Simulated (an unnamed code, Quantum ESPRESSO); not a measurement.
# honeycomb CdS, 1 layer: biaxial strain by an ASE script, part 2 of 2

How do the band edges of honeycomb CdS, 1 layer move against the vacuum when the sheet is stretched?

Quantum ESPRESSO 7.5; plane-wave DFT, PBE, GBRV ultrasoft pseudopotentials; geometry by the unnamed code with PAW datasets.

So far. Step 2 (Relaxation with the unnamed code): Little changed from the start: no atom moved by 0.005 Å and no cell edge by 0.1 %.

## 3. Running the series

Under ESM bc1 levels count from the vacuum, or from the mean of the two vacuum levels where the sheet has a dipole, so band edges at unlike strains can be compared.

Level of this step: plane-wave DFT, PBE, GBRV ultrasoft pseudopotentials (Quantum ESPRESSO 7.5).

File run.py:

```python
import json
import numpy as np
from ase import Atoms
from ase.calculators.espresso import Espresso, EspressoProfile

profile = EspressoProfile(command='mpirun -n 2 pw.x -nk 2', pseudo_dir='../pseudo')
pseudopotentials = {'Cd': 'cd_pbe_v1.uspp.F.UPF', 'S': 's_pbe_v1.4.uspp.F.UPF'}
system = {'ecutwfc': 40, 'ecutrho': 200, 'occupations': 'smearing', 'smearing': 'fd', 'degauss': 0.002}


def calculator(name, kpts, **extra):
    data = dict(control=dict(tprnfor=True, verbosity='high', disk_io='none'),
                system=system | extra,
                electrons=dict(conv_thr=1e-09, mixing_beta=0.4, mixing_mode='plain',
                               electron_maxstep=100))
    return Espresso(profile=profile, directory=name, pseudopotentials=pseudopotentials, kpts=kpts, input_data=data)


def centre(atoms):
    z = atoms.positions[:, 2]
    atoms.positions[:, 2] -= (z.max() + z.min()) / 2  # ESM wants the slab about z = 0
    return atoms

sheet = Atoms(
    ['S', 'Cd'],
    scaled_positions=[
        [0.6666666667, 0.3333333333, 0.5000000000],
        [0.3333333333, 0.6666666667, 0.5000000000]],
    cell=[
        [4.250000000009, 0.000000000000, 0.000000000000],
        [-2.125000000005, 3.680607966092, 0.000000000000],
        [0.000000000000, 0.000000000000, 15.000000000000]],
    pbc=True)

rows = []
for strain in [-0.03, -0.015, 0.0, 0.015, 0.03]:
    atoms = sheet.copy()
    atoms.set_cell(sheet.cell.array * [[1 + strain], [1 + strain], [1]], scale_atoms=True)
    atoms = centre(atoms)
    atoms.calc = calculator(f's{strain:+.3f}', (12, 12, 1), assume_isolated='esm', esm_bc='bc1', nbnd=13)
    energy = atoms.get_potential_energy()
    levels = np.array([atoms.calc.get_eigenvalues(kpt=i) for i in range(len(atoms.calc.get_ibz_k_points()))])
    top, bottom = levels[:, 8].max(), levels[:, 9].min()
    direct = (levels[:, 9] - levels[:, 8]).min()
    rows.append([strain, energy, top, bottom, direct])
    print(f'strain {strain:+.3f}: E = {energy:.5f} eV, valence top {top:.3f}, conduction bottom {bottom:.3f}, '
          f'gap {bottom - top:.3f}, least direct gap {direct:.3f} eV')

x, energy, top, bottom, direct = np.array(rows).T
area = np.linalg.norm(np.cross(*sheet.cell[:2]))
stiffness = np.polyfit(x, energy, 2)[0] / area * 16.0218  # C11 + C12, heights clamped
print(f'valence and conduction edges move by {np.polyfit(x, top, 1)[0]:.2f} and {np.polyfit(x, bottom, 1)[0]:.2f} eV per unit biaxial strain')
print(f'C11 + C12 with clamped heights: {stiffness:.1f} N/m')
json.dump(dict(rows=rows, stiffness=stiffness), open('result.json', 'w'))
```

Started as:

```bash
$ OMP_NUM_THREADS=1 python run.py
```

What it wrote:

```text
strain -0.030: E = -1889.47717 eV, valence top -5.528, conduction bottom -3.738, gap 1.791, least direct gap 1.791 eV
strain -0.015: E = -1889.53699 eV, valence top -5.652, conduction bottom -3.951, gap 1.701, least direct gap 1.701 eV
strain +0.000: E = -1889.55828 eV, valence top -5.759, conduction bottom -4.155, gap 1.604, least direct gap 1.604 eV
strain +0.015: E = -1889.54675 eV, valence top -5.853, conduction bottom -4.350, gap 1.503, least direct gap 1.503 eV
strain +0.030: E = -1889.50719 eV, valence top -5.858, conduction bottom -4.535, gap 1.322, least direct gap 1.397 eV
valence and conduction edges move by -5.73 and -13.29 eV per unit biaxial strain
C11 + C12 with clamped heights: 75.3 N/m
```

The input that ASE wrote for the first run, and its log:

```
&CONTROL
   verbosity        = 'high'
   tprnfor          = .true.
   disk_io          = 'none'
   pseudo_dir       = '../pseudo'
/
&SYSTEM
   nbnd             = 13
   ecutwfc          = 40
   ecutrho          = 200
   occupations      = 'smearing'
   degauss          = 0.002
   smearing         = 'fd'
   assume_isolated  = 'esm'
   esm_bc           = 'bc1'
   ntyp             = 2
   nat              = 2
   ibrav            = 0
/
&ELECTRONS
   electron_maxstep = 100
   conv_thr         = 1e-09
   mixing_mode      = 'plain'
   mixing_beta      = 0.4
/
&IONS
/
&CELL
/
&FCP
/
&RISM
/
ATOMIC_SPECIES
S 32.06 s_pbe_v1.4.uspp.F.UPF
Cd 112.414 cd_pbe_v1.uspp.F.UPF

K_POINTS automatic
12 12 1  0 0 0

CELL_PARAMETERS angstrom
4.12250000000873 0.00000000000000 0.00000000000000
-2.06125000000485 3.57018972710924 0.00000000000000
0.00000000000000 0.00000000000000 15.00000000000000

ATOMIC_POSITIONS angstrom
S 2.0612500002 1.1900632423 0.0000000000  
Cd -0.0000000002 2.3801264849 0.0000000000
```

```text
Program PWSCF v.7.5 starts
[citation notice left out]

     Parallel version (MPI & OpenMP), running on       2 processor cores
     Number of MPI processes:                 2
     Threads/MPI process:                     1

     MPI processes distributed on     1 nodes
[... 1 line left out ...]

Warning: card &CELL ignored
Warning: card &FCP ignored
Warning: card &RISM ignored

     Current dimensions of program PWSCF are:
     Max number of different atomic species (ntypx) = 10
     Max number of k-points (npk) =  40000
     Max angular momentum in pseudopotentials (lmaxx) =  4
     Message from routine setup:
     using ibrav=0 with symmetry is DISCOURAGED, use correct ibrav instead

     K-points division:     npool     =       2
     Subspace diagonalization in iterative solution of the eigenvalue problem:
     a serial algorithm will be used

     G-vector sticks info
     --------------------
     sticks:   dense  smooth     PW     G-vecs:    dense   smooth      PW
     Sum         847     673    199                71257    51019    8155

     Using Slab Decomposition

     bravais-lattice index     =            0
     lattice parameter (alat)  =       7.7904  a.u.
     unit-cell volume          =    1489.8407 (a.u.)^3
     number of atoms/cell      =            2
     number of atomic types    =            2
     number of electrons       =        18.00
     number of Kohn-Sham states=           13
     kinetic-energy cutoff     =      40.0000  Ry
     charge density cutoff     =     200.0000  Ry
     scf convergence threshold =      1.0E-09
     mixing beta               =       0.4000
     number of iterations used =            8  plain     mixing
     Exchange-correlation= SLA  PW   PBE  PBE
                           (   1   4   3   4   0   0   0)

     Effective Screening Medium Method
     =================================
     Boundary Conditions: Vacuum-Slab-Vacuum
     total charge in unit cell        =   0.0000
     grid points for fit at edges     =        4

[... 10 lines left out ...]
     PseudoPot. # 1 for S  read from file:
     ../pseudo/s_pbe_v1.4.uspp.F.UPF
     Pseudo is Ultrasoft + core correction, Zval =  6.0
     Generated by new atomic code, or converted to UPF format
     Using radial grid of  907 points,  6 beta functions with:
                l(1) =   0
                l(2) =   0
                l(3) =   1
                l(4) =   1
                l(5) =   2
                l(6) =   2
     Q(r) pseudized with  8 coefficients,  rinner =    1.300   1.300   1.300
                                                       1.300   1.300

     PseudoPot. # 2 for Cd read from file:
     ../pseudo/cd_pbe_v1.uspp.F.UPF
     Pseudo is Ultrasoft + core correction, Zval = 12.0
     Generated by new atomic code, or converted to UPF format
     Using radial grid of  889 points,  6 beta functions with:
                l(1) =   0
                l(2) =   0
[... 442 lines left out ...]

[... 1 line left out ...]

     total energy              =    -138.87402238 Ry
     estimated scf accuracy    <          2.7E-09 Ry

     iteration # 12     ecut=    40.00 Ry     beta= 0.40
[... 1 line left out ...]

[... 1 line left out ...]
------------------
[... 1 line left out ...]

     negative rho (up, down):  2.273E-02 0.000E+00

[... 1 line left out ...]

     End of self-consistent calculation

          k = 0.0000 0.0000 0.0000 (  6387 PWs)   bands (ev):

   -17.7403 -13.5623 -13.5623 -12.8595 -12.8595 -12.5952  -7.1752  -5.5284
    -5.5284  -3.7378  -0.6388  -0.5756   0.4692

     occupation numbers
     1.0000   1.0000   1.0000   1.0000   1.0000   1.0000   1.0000   1.0000
     1.0000   0.0000   0.0000   0.0000   0.0000

[... 108 lines left out ...]

     the Fermi energy is    -4.4776 ev

!    total energy              =    -138.87402239 Ry
     estimated scf accuracy    <          7.5E-11 Ry
     smearing contrib. (-TS)   =      -0.00000000 Ry
     internal energy E=F+TS    =    -138.87402239 Ry

     The total energy is F=E-TS. E is the sum of the following terms:
     one-electron contribution =      57.45436026 Ry
     hartree contribution      =     -22.60678283 Ry
     xc contribution           =     -47.86205161 Ry
     ewald contribution        =    -125.85954821 Ry

     convergence has been achieved in  12 iterations

     negative rho (up, down):  2.273E-02 0.000E+00

     Forces acting on atoms (cartesian axes, Ry/au):

     atom    1 type  1   force =     0.00000000   -0.00000000    0.00000000
     atom    2 type  2   force =     0.00000000    0.00000000    0.00000000
     The non-local contrib.  to forces
     atom    1 type  1   force =     0.00000000    0.00000000    0.00000000
     atom    2 type  2   force =     0.00000000    0.00000000    0.00000000
     The ionic contribution  to forces
     atom    1 type  1   force =    -0.00000000    0.00000000    0.00000000
     atom    2 type  2   force =     0.00000000   -0.00000000    0.00000000
     The local contribution  to forces
     atom    1 type  1   force =    -0.00000000    0.00000000    0.00000218
     atom    2 type  2   force =     0.00000002   -0.00000001    0.00000435
     The core correction contribution to forces
     atom    1 type  1   force =     0.00000000   -0.00000000   -0.00000000
     atom    2 type  2   force =     0.00000000   -0.00000000   -0.00000000
     The Hubbard contrib.    to forces
     atom    1 type  1   force =     0.00000000    0.00000000    0.00000000
     atom    2 type  2   force =     0.00000000    0.00000000    0.00000000
     The SCF correction term to forces
     atom    1 type  1   force =    -0.00000000    0.00000000   -0.00000000
     atom    2 type  2   force =     0.00000000   -0.00000000    0.00000000

     Total force =     0.000000     Total SCF correction =     0.000000
     Message from routine punch:
     Nothing written, as per user request (disk_io='none')

[... 1 line left out ...]

[... 1 line left out ...]

[... 1 line left out ...]

[... 3 lines left out ...]

[... 1 line left out ...]

[... 2 lines left out ...]

[... 1 line left out ...]

[... 1 line left out ...]

=------------------------------------------------------------------------------=
   JOB DONE.
=------------------------------------------------------------------------------=
```

This step gave:

| Property | Result |
| --- | --- |
| biaxial stiffness | 75.30 N/m |

Band edge from the vacuum level against biaxial strain:

```
biaxial strain (%)  valence top (eV)  conduction bottom (eV)
             -3.00             -5.53                   -3.74
             -1.50             -5.65                   -3.95
              0.00             -5.76                   -4.16
              1.50             -5.85                   -4.35
              3.00             -5.86                   -4.54
```

Gap against biaxial strain:

```
biaxial strain (%)  on the mesh (eV)  least direct (eV)
             -3.00              1.79               1.79
             -1.50              1.70               1.70
              0.00              1.60               1.60
              1.50              1.50               1.50
              3.00              1.32               1.40
```

Table of energy over the lowest by biaxial strain:

```
biaxial strain (%)  energy over the lowest (meV)
             -3.00                          81.1
             -1.50                          21.3
              0.00                             0
              1.50                          11.5
              3.00                          51.1
```

## 4. Running the series: vdW-DF-cx, GBRV ultrasoft

Level of this step: plane-wave DFT, vdW-DF-cx, GBRV ultrasoft pseudopotentials made under PBE (Quantum ESPRESSO 7.5). input_dft overrides the functional of the files.

run.py is the input of step 3 with these lines changed:

```diff
@@ -7,3 +7,3 @@
 pseudopotentials = {'Cd': 'cd_pbe_v1.uspp.F.UPF', 'S': 's_pbe_v1.4.uspp.F.UPF'}
-system = {'ecutwfc': 40, 'ecutrho': 200, 'occupations': 'smearing', 'smearing': 'fd', 'degauss': 0.002}
+system = {'ecutwfc': 40, 'ecutrho': 200, 'input_dft': 'vdw-df-cx', 'occupations': 'smearing', 'smearing': 'fd', 'degauss': 0.002}
```

Started as:

```bash
$ OMP_NUM_THREADS=1 python run.py
```

What it wrote:

```text
strain -0.030: E = -1886.86775 eV, valence top -5.620, conduction bottom -3.899, gap 1.720, least direct gap 1.720 eV
strain -0.015: E = -1886.90701 eV, valence top -5.739, conduction bottom -4.107, gap 1.633, least direct gap 1.633 eV
strain +0.000: E = -1886.90911 eV, valence top -5.843, conduction bottom -4.305, gap 1.538, least direct gap 1.538 eV
strain +0.015: E = -1886.87972 eV, valence top -5.932, conduction bottom -4.494, gap 1.438, least direct gap 1.438 eV
strain +0.030: E = -1886.82369 eV, valence top -5.930, conduction bottom -4.673, gap 1.256, least direct gap 1.334 eV
valence and conduction edges move by -5.42 and -12.90 eV per unit biaxial strain
C11 + C12 with clamped heights: 72.2 N/m
```

This step gave:

| Item | Value |
| --- | --- |
| biaxial stiffness | 72.21 N/m |

The band edge from the vacuum level by biaxial strain:

```
biaxial strain (%)  valence top (eV)  conduction bottom (eV)
             -3.00             -5.62                   -3.90
             -1.50             -5.74                   -4.11
              0.00             -5.84                   -4.30
              1.50             -5.93                   -4.49
              3.00             -5.93                   -4.67
```

Gap against biaxial strain:

```
biaxial strain (%)  on the mesh (eV)  least direct (eV)
             -3.00              1.72               1.72
             -1.50              1.63               1.63
              0.00              1.54               1.54
              1.50              1.44               1.44
              3.00              1.26               1.33
```

Energy over the lowest against biaxial strain:

```
biaxial strain (%)  energy over the lowest (meV)
             -3.00                          41.4
             -1.50                          2.09
              0.00                             0
              1.50                          29.4
              3.00                          85.4
```

## 5. The arithmetic

Under equal strain ε in the plane, E = A (C11 + C12) ε². From the points at ±1.5 %: d²E/dε² = (21.29 + 11.54 − 2 × 0.00) meV / 0.015² = 146 eV, and 146/(2 × 15.643 Å²) × 16.02 = 75 N/m.

## 6. What came out

| Property | Result |
| --- | --- |
| C11 + C12, heights clamped, PBE, GBRV ultrasoft | 75 N/m |
| gap on the mesh at zero strain, PBE, GBRV ultrasoft | 1.60 eV |
| valence top below the vacuum at zero strain, PBE, GBRV ultrasoft | 5.76 eV |
| shift of the conduction bottom per unit biaxial strain, PBE, GBRV ultrasoft | -13.3 eV |
| C11 + C12, heights clamped, vdW-DF-cx, GBRV ultrasoft (made under PBE) | 72 N/m |
| gap on the mesh at zero strain, vdW-DF-cx, GBRV ultrasoft (made under PBE) | 1.54 eV |
| valence top below the vacuum at zero strain, vdW-DF-cx, GBRV ultrasoft (made under PBE) | 5.84 eV |
| shift of the conduction bottom per unit biaxial strain, vdW-DF-cx, GBRV ultrasoft (made under PBE) | -12.9 eV |

The sheet's biaxial stiffness comes to 75 N/m and its gap at zero strain to 1.60 eV (PBE, GBRV ultrasoft). From −3 % to +3 % the gap on the mesh goes from 1.79 to 1.32 eV; it is direct at some strains and indirect at others. The valence top bends along the series, so the script's straight-line slope describes it poorly. Zero strain is the PBE cell; under vdW-DF-cx the energy is lowest near -0.5 %, so its stiffness is taken away from its own minimum. Semilocal gaps are too small. Spin-orbit coupling is left out; depending on the atoms that carry the levels of interest, it can split and shift them by tens to hundreds of meV.

[Logs are printed without paths, hosts, clocks, repeated set-up lines and the standing remarks that a program may print on its own settings, such as how far it seeks lower states.]

[Hosts, paths, dates, database ids (printed as entryN), source tags and the programs' standing remarks are cut or masked in the printed files.]

[Maps of the electrostatic potential energy from the unnamed code leave out the sawtooth potential of an applied field or a dipole correction, so their vacuum need not be flat; planar profiles and work functions include it.]
